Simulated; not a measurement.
# NiO2 monolayer: parallel and opposed starts

Aim: find out whether NiO2 monolayer keeps magnetic moments.

Calculated with an electronic-structure code; PBE with U = 5.4 eV on Ni d, ortho-atomic projectors; plane waves, U on orthogonalised atomic orbitals unless named otherwise, collinear spin, no spin–orbit coupling.

## Step 1: The starting structure

The cell holds 3 atoms: 1 Ni and 2 O. Its edges and angles: a = 2.815 Å, b = 2.814 Å, c = 17.091 Å, α = 90.0°, β = 90.0°, γ = 120.0°. It derives from NiO2. one layer cut from the bulk crystal, unrelaxed, 15 A of vacuum. Vacuum lies along c.

## Step 2: Probe run

One run in the crystal's own cell, under PBE with U = 5.4 eV on Ni d, ortho-atomic projectors, shows which elements keep a moment. Transition or f elements with 0.3 μB or more enter the spin model; moments induced on other atoms do not.

input.yaml reads:

```yaml
crystal:
  lattice:
    - [2.814635362, -2.09e-07, 0.0]
    - [-1.406782362, 2.437236791, 0.0]
    - [0.0, 0.0, 17.090691]
  atoms:
    - { symbol: Ni, position: [0.0, 0.0, 0.5], spin: 2.0 }
    - { symbol: O, position: [0.676312, 0.338156, 0.561165] }
    - { symbol: O, position: [0.323688, 0.661844, 0.438835] }
magnetization:
  spin_polarized: true
kpoints:
  mp_grid: { grid: [10, 10, 1] }
hamiltonian:
  xc: pbe
  hubbard:
    sites: [{ species: Ni, l: d, u_eff: 5.4 }]
    projectors: ortho-atomic
scf:
  occupations: { method: fermi_dirac, width: 0.05 }
output:
  eigenvalues: true
```

The run is started by

```console
> dft run input.yaml --threads 4 --pin off --max-ram 8192MiB --backend cpu --events-out ev --progress --plain --runs-dir out
```

Numbers of over 12 decimals in the logs are rounded to 6 here.

What it wrote:

```text
Engine: dft, aarch64-unknown-linux-gnu
Pseudopotentials: kind: paw
Pseudopotential: Ni, paw, valence charge 18, recommended cutoff 420 eV (normal), Ni.paw
Pseudopotential: O, paw, valence charge 6, recommended cutoff 420 eV (normal), O.paw
Functional definition: PBE
  parameter kappa = 0.804
  parameter beta = 0.066725
  exchange = pbe_x(kappa = kappa, mu = beta*pi^2/3)
  correlation = pbe_c(beta = beta)
Crystal: 3 atoms, lattice volume = 117.241 Å³
Basis set: ecut = 420 eV, 2313 PW (Γ)
Bands: 20, of which v1, the nominal top of the filled ones, is band 15 counted from 1 (14 counted from 0)
Symmetry: 4 space group operations
Space group: C2/m (ITA 12), of the structure as read, at distance tolerance 4.9e-5 Å
Magnetic group: BNS 12.58 (UNI 65), of the structure as read, at distance tolerance 4.9e-5 Å
k-points: 31 of 100
Non-local potential: Ni, projectors of the file, l = 0: 3, l = 1: 2, l = 2: 3, l = 3: 1
Non-local potential: O, projectors of the file, l = 0: 2, l = 1: 2, l = 2: 1
PAW form: soft (Blöchl's): semilocal exchange-correlation on the pseudo side does not see the compensation charge
PAW one-centre angular grid: Ni, 590 points (default); XC on 64 Gauss nodes
PAW one-centre angular grid: O, 110 points (default); XC on 64 Gauss nodes
Initial density: superposition of atomic densities (neutral atoms: chi_scale 0, normalization atom)
Starting moments: Σ|m| = 2 μB on 1 of 3 sites
Initial wavefunctions: pseudopotential atomic-orbital guess
Functional: x = pbe(κ = 0.804, μ = 0.219515), c = pbe(β = 0.066725)
SCF iter   1: F=—  HF=-6967.656076 eV  |F-HF|=—  |Δ(HF+E_count)|=         —  Δρ=7.56e-2 (↑4.63e-2 ↓7.56e-2)  dr2=1.27e1  dr2_m=1.11e0  M=2.744 μB ∫|m|=2.746 μB  β_m=1.00  ethr=3.10e-3  ⟨swp⟩=7.1  Hψ=6731  notcnv=0
preconditioner: auto → none  [metal: Δε(μ)=0.004 eV  Ē_g=13.418 eV  σ=0.050 eV  W_gap=0.02  n_scr=10 (ndim 8)  ℏωp=16.1 eV  f_vac=0.715  D(μ)=6.01/eV (n_scr^D=70)  sad-step TF]
SCF iter   2: F=—  HF=-6967.709488 eV  |F-HF|=—  |Δ(HF+E_count)|=   5.34e-2  Δρ=1.39e-1 (↑4.79e-2 ↓1.39e-1)  dr2=1.19e1  dr2_m=7.63e0  M=0.151 μB ∫|m|=1.056 μB  β_m=0.30  ethr=3.10e-3  ⟨swp⟩=3.1  Hψ=3313  notcnv=0  defer=31
SCF iter   3: F=—  HF=-6967.437765 eV  |F-HF|=—  |Δ(HF+E_count)|=   2.72e-1  Δρ=6.72e-2 (↑5.19e-2 ↓6.72e-2)  dr2=4.80e-1  dr2_m=3.51e0  M=0.067 μB ∫|m|=1.265 μB  β_m=0.30  ethr=3.10e-3  ⟨swp⟩=2.9  Hψ=2992  notcnv=0  defer=31
SCF iter   4: F=—  HF=-6968.056398 eV  |F-HF|=—  |Δ(HF+E_count)|=   6.19e-1  Δρ=4.76e-2 (↑4.76e-2 ↓4.15e-2)  dr2=1.51e-1  dr2_m=2.00e0  M=0.002 μB ∫|m|=1.244 μB  β_m=0.30  ethr=1.60e-3  ⟨swp⟩=2.4  Hψ=2094  notcnv=0  defer=31
[...]
SCF iter   9: F=—  HF=-6969.123975 eV  |F-HF|=—  |Δ(HF+E_count)|=   3.56e-1  Δρ=3.22e-2 (↑2.33e-2 ↓3.22e-2)  dr2=2.85e0  dr2_m=2.45e-2  M=0.000 μB ∫|m|=1.040 μB  β_m=0.30  ethr=1.01e-5  ⟨swp⟩=4.3  Hψ=4108  notcnv=0  defer=32  recentre
[...]
SCF 1 converged in 25 iterations: F = -6968.839178 eV  dr2 = 1.38e-10
[...]
Symmetry: 1 space group operations
k-points: 52 of 100 (time reversal used)
[...]
an SCF from ferromagnetic starting moments (2.00, 0.00, 0.00 Bohr magnetons, atom by atom) was given up at its iteration 27, 0.00 meV above the state that the run had reached, since its moments had collapsed: that state stands; the SCF set out from the atoms and, under a Hubbard term, can stand on another filling of the shells than the run's state, so that by this SCF it is not known whether that order lies lower
WARN: the starting moments were not kept: the SCF closed with an absolute magnetisation of 9.9e-5 μB, where they sum to 2 μB in size (1 site). That is at most 0.1 of that sum. Measured as dr2_m measures the in/out step, that magnetisation stands 8.3e-9 eV from none, at or under the dr2_threshold of 1.0e-7 eV: it is no larger than a step whose dr2_m would equal this threshold. The system may hold no moment; this SCF s [...]
SCF converged after 25 iterations
Magnetization: -0.0000 μB (15.0000 up, 15.0000 down)
Absolute magnetization: 0.0001 μB (∫|ρ↑−ρ↓|, with the PAW one-centre terms)
Spin contamination: 0.0000 ħ² per cell (⟨S²⟩ above its minimum at these occupations)
Per-site moments (μB) at R_I (Å): [(-4.6774398343765e-5, 0.792940), (2.174627705551837e-5, 0.792940), (2.174627705550833e-5, 0.792940)]
Free energy (F): -6968.839178 eV
Harris-Foulkes:  -6968.839178 eV  (|F-HF|=1.36e-10)
Internal energy: -6968.839178 eV  (E = F + TS)
E sigma→0 (E₀):  -6968.839178 eV
Fermi energy:    -3.962894 eV
--- Per-component energies (eV) ---
  E_band       = -846.208954
  E_kinetic    = 619.566721
  E_local      = -28542.709385  (includes V_loc(G=0)·N_el)
  E_nonlocal   = 724.949819
  E_hartree    = 13621.326113
  E_xc         = -229.404004
  E_vxc        = -293.660724  (∫ρ·V_xc dr)
  E_hubbard    = 2.698288  (on-site DFT+U / exact-exchange correction)
  E_vhub       = -17.076138  (the Hubbard potential's part of the band-sum identity)
  E_paw        = -1936.330883  (= ΣΔE_a)
  E_vpaw       = -579.936497  (= ΣTr[D̂ρ^β])
  E_aug_tail   = 0.004976  (compensation charges beyond the density's cutoff)
  E_ewald      = 8771.059178
  E_smearing   = -0.000000  (= −TS)
  E_closure    = 0.000000  (closes the sum)
  Σ components = -6968.839178   (vs F -6968.839178, Δ=0.00e0)
--- Band table (eV; the first three rows and the last of 62) ---
  k-point 0 ↑: bands = [... 11 lower, -5.6866, -5.3932, -4.9165, -4.8361, -2.2430, -2.0926, 3.0131, 3.8162, ... 1 higher]
  k-point 1 ↑: bands = [... 11 lower, -5.9381, -5.2247, -5.0021, -4.8544, -2.4549, -2.2358, 3.3821, 4.0620, ... 1 higher]
  k-point 2 ↑: bands = [... 11 lower, -6.4265, -5.2294, -4.9866, -4.9716, -2.9846, -2.3361, 4.3104, 4.7720, ... 1 higher]
  k-point 30 ↓: bands = [... 11 lower, -6.9196, -6.2928, -6.2023, -5.8236, -2.6558, -2.1895, 7.5555, 8.2878, ... 1 higher]
Occupation matrices written to <dir>
```

Elapsed: 23 s, on 4 threads of Arm Neoverse V1, shared host; peak memory 0.61 GiB; 88 s of CPU time.

The column dr2 measures how far the density is from self-consistency, as an energy; F and HF (Harris–Foulkes) agree once it is small.

No atom keeps a moment above 0.05 μB.

The run ends non-magnetic; no element reaches 0.3 μB.

## Step 3: Parallel start

The parallel start is run again with a narrower occupation width, which is kinder to small moments.

Edit input.yaml of step 2 so:

```diff
@@ -19,3 +19,3 @@
 scf:
-  occupations: { method: fermi_dirac, width: 0.05 }
+  occupations: { method: fermi_dirac, width: 0.04 }
 output:
```

What it wrote:

```text
[...]
Crystal: 3 atoms, lattice volume = 117.241 Å³
Basis set: ecut = 420 eV, 2313 PW (Γ)
Bands: 20, of which v1, the nominal top of the filled ones, is band 15 counted from 1 (14 counted from 0)
[... 1 set-up line left out ...]
[...]
k-points: 31 of 100
[...]
Starting moments: Σ|m| = 2 μB on 1 of 3 sites
[...]
SCF iter   1: F=—  HF=-6967.647232 eV  |F-HF|=—  |Δ(HF+E_count)|=         —  Δρ=7.56e-2 (↑4.64e-2 ↓7.56e-2)  dr2=1.27e1  dr2_m=1.11e0  M=2.746 μB ∫|m|=2.748 μB  β_m=1.00  ethr=3.10e-3  ⟨swp⟩=7.3  Hψ=6780  notcnv=0
[...]
SCF iter  25: F=-6968.839178 eV  HF=-6968.839178 eV  |F-HF|=1.40e-10  |Δ(HF+E_count)|=  2.38e-10  Δρ=2.49e-7 (↑2.49e-7 ↓1.96e-7)  dr2=1.99e-10  dr2_m=1.73e-11  M=-0.000 μB ∫|m|=0.000 μB  ethr=9.10e-12  ⟨swp⟩=1.0  Hψ=3857  notcnv=0
SCF 1 converged in 25 iterations: F = -6968.839178 eV  dr2 = 1.99e-10
[...]
[... 1 set-up line left out ...]
k-points: 52 of 100 (time reversal used)
[...]
SCF converged after 25 iterations
Magnetization: -0.0000 μB (15.0000 up, 15.0000 down)
Absolute magnetization: 0.0001 μB (∫|ρ↑−ρ↓|, with the PAW one-centre terms)
[...]
Per-site moments (μB) at R_I (Å): [(-6.99356700752385e-5, 0.792940), (3.2583067339976385e-5, 0.792940), (3.258306733996299e-5, 0.792940)]
Free energy (F): -6968.839178 eV
[...]
Internal energy: -6968.839178 eV  (E = F + TS)
E sigma→0 (E₀):  -6968.839178 eV
Fermi energy:    -3.964517 eV
[...]
--- Band table (eV; the first three rows and the last of 62) ---
  k-point 0 ↑: bands = [... 11 lower, -5.6866, -5.3932, -4.9165, -4.8361, -2.2430, -2.0926, 3.0131, 3.8162, ... 1 higher]
  k-point 1 ↑: bands = [... 11 lower, -5.9382, -5.2247, -5.0022, -4.8544, -2.4549, -2.2358, 3.3821, 4.0620, ... 1 higher]
  k-point 2 ↑: bands = [... 11 lower, -6.4265, -5.2294, -4.9866, -4.9716, -2.9846, -2.3361, 4.3104, 4.7720, ... 1 higher]
  k-point 30 ↓: bands = [... 11 lower, -6.9197, -6.2928, -6.2023, -5.8236, -2.6558, -2.1896, 7.5555, 8.2878, ... 1 higher]
Occupation matrices written to <dir>
```

Wall time 19 s (4 threads); peak memory 0.61 GiB.

No atom keeps a moment above 0.05 μB.

The run ends non-magnetic.

## Step 4: Compensated q=(0,1/2,0) +− start

Some crystals lose a parallel moment but keep an opposed one, so this pattern is tried.

input.yaml, the sections that differ from step 3:

```yaml
crystal:
  lattice:
    - [2.814635362, -2.09e-07, 0.0]
    - [-2.813564724, 4.874473582, 0.0]
    - [0.0, 0.0, 17.090691]
  atoms:
    - { symbol: Ni, position: [0.0, 0.0, 0.5], spin: 2.0 }
    - { symbol: Ni, position: [0.0, 0.5, 0.5], spin: -2.0 }
    - { symbol: O, position: [0.676312, 0.169078, 0.561165] }
    - { symbol: O, position: [0.676312, 0.669078, 0.561165] }
    - { symbol: O, position: [0.323688, 0.330922, 0.438835] }
    - { symbol: O, position: [0.323688, 0.830922, 0.438835] }
kpoints:
  mp_grid: { grid: [10, 5, 1] }
output:
  eigenvalues: true
  write_density: true
  write_potential: true
  elf: true
  volumetric_format: npy
# magnetization, hamiltonian, scf: as in step 3
```

What it wrote:

```text
[...]
Crystal: 6 atoms, lattice volume = 234.482 Å³
Basis set: ecut = 420 eV, 4597 PW (Γ)
Bands: 39, of which v1, the nominal top of the filled ones, is band 30 counted from 1 (29 counted from 0)
Symmetry: 2 space group operations
[...]
k-points: 26 of 50
[...]
Starting moments: Σ|m| = 4 μB on 2 of 6 sites
[...]
k-point 1 ↑: bands = [... 26 lower, -5.6103, -5.2247, -5.0021, -4.8544, -2.7268, -2.4550, -2.3203, -2.2358, ... 5 higher]
  k-point 2 ↑: bands = [... 26 lower, -5.2294, -5.2050, -4.9865, -4.9716, -3.0168, -2.9847, -2.3563, -2.3361, ... 5 higher]
  k-point 25 ↓: bands = [... 26 lower, -6.0302, -6.0036, -5.3554, -5.3341, -2.8048, -2.7763, -2.6381, -2.5967, ... 5 higher]
Occupation matrices written to <dir>
[key lines of the parts left out:]
SCF converged after 25 iterations
Magnetization: 0.0000 μB (30.0000 up, 30.0000 down)
Free energy (F): -13937.678356 eV
Fermi energy:    -3.964500 eV
```

The job ended after 40 s (4 threads; peak memory 0.95 GiB).

No atom keeps a moment above 0.05 μB.

The run ends non-magnetic.

## Step 5: Compensated q=(1/2,0,0) +− start

Some crystals lose a parallel moment but keep an opposed one, so this pattern is tried.

This run holds the same structure in another cell (a 2.815 → 5.629 Å, b 5.628 → 2.814 Å).

input.yaml, the sections that differ from step 4:

```yaml
crystal:
  lattice:
    - [5.629270724, -4.18e-07, 0.0]
    - [-1.406782362, 2.437236791, 0.0]
    - [0.0, 0.0, 17.090691]
  atoms:
    - { symbol: Ni, position: [0.0, 0.0, 0.5], spin: 2.0 }
    - { symbol: Ni, position: [0.5, 0.0, 0.5], spin: -2.0 }
    - { symbol: O, position: [0.338156, 0.338156, 0.561165] }
    - { symbol: O, position: [0.838156, 0.338156, 0.561165] }
    - { symbol: O, position: [0.161844, 0.661844, 0.438835] }
    - { symbol: O, position: [0.661844, 0.661844, 0.438835] }
kpoints:
  mp_grid: { grid: [5, 10, 1] }
output:
  eigenvalues: true
# magnetization, hamiltonian, scf: as in step 4
```

What it wrote:

```text
[...]
Crystal: 6 atoms, lattice volume = 234.482 Å³
Basis set: ecut = 420 eV, 4597 PW (Γ)
Bands: 39, of which v1, the nominal top of the filled ones, is band 30 counted from 1 (29 counted from 0)
[... 1 set-up line left out ...]
[...]
k-points: 18 of 50
[...]
Starting moments: Σ|m| = 4 μB on 2 of 6 sites
[...]
k-point 1 ↑: bands = [... 26 lower, -5.6261, -5.2247, -5.0021, -4.8544, -2.6911, -2.4550, -2.3579, -2.2358, ... 5 higher]
  k-point 2 ↑: bands = [... 26 lower, -5.3341, -5.2294, -4.9865, -4.9716, -2.9847, -2.8048, -2.5967, -2.3361, ... 5 higher]
  k-point 17 ↓: bands = [... 26 lower, -6.0000, -5.8109, -5.6245, -4.9884, -2.8698, -2.8464, -2.6813, -2.6121, ... 5 higher]
Occupation matrices written to <dir>
[key lines of the parts left out:]
SCF converged after 24 iterations
Magnetization: 0.0000 μB (30.0000 up, 30.0000 down)
Free energy (F): -13937.678356 eV
Fermi energy:    -3.964498 eV
```

The job ended after 37 s (4 threads; peak memory 0.85 GiB; 2.4 min of CPU time).

No atom keeps a moment above 0.05 μB.

The run ends non-magnetic.

## Step 6: What came out

```json
{
  "start “parallel +”": "non-magnetic",
  "start “compensated q=(0,1/2,0) +−”": "non-magnetic",
  "start “compensated q=(1/2,0,0) +−”": "non-magnetic"
}
```

NiO2 monolayer keeps no moment at this level from any start that finished.

[Logs and program files are shortened in this print: banners, set-up blocks, solver, clock and traceback lines can be left out without a mark of their own.]

[Logs are printed without paths, hosts, clocks, repeated set-up lines and the standing remarks that a program may print on its own settings, such as how far it seeks lower states.]

[Hosts, paths, dates, database ids (printed as entryN), source tags and the programs' standing remarks are cut or masked in the printed files.]

[Where a cell is said to come from a database of computed structures, the database is the Materials Project.]
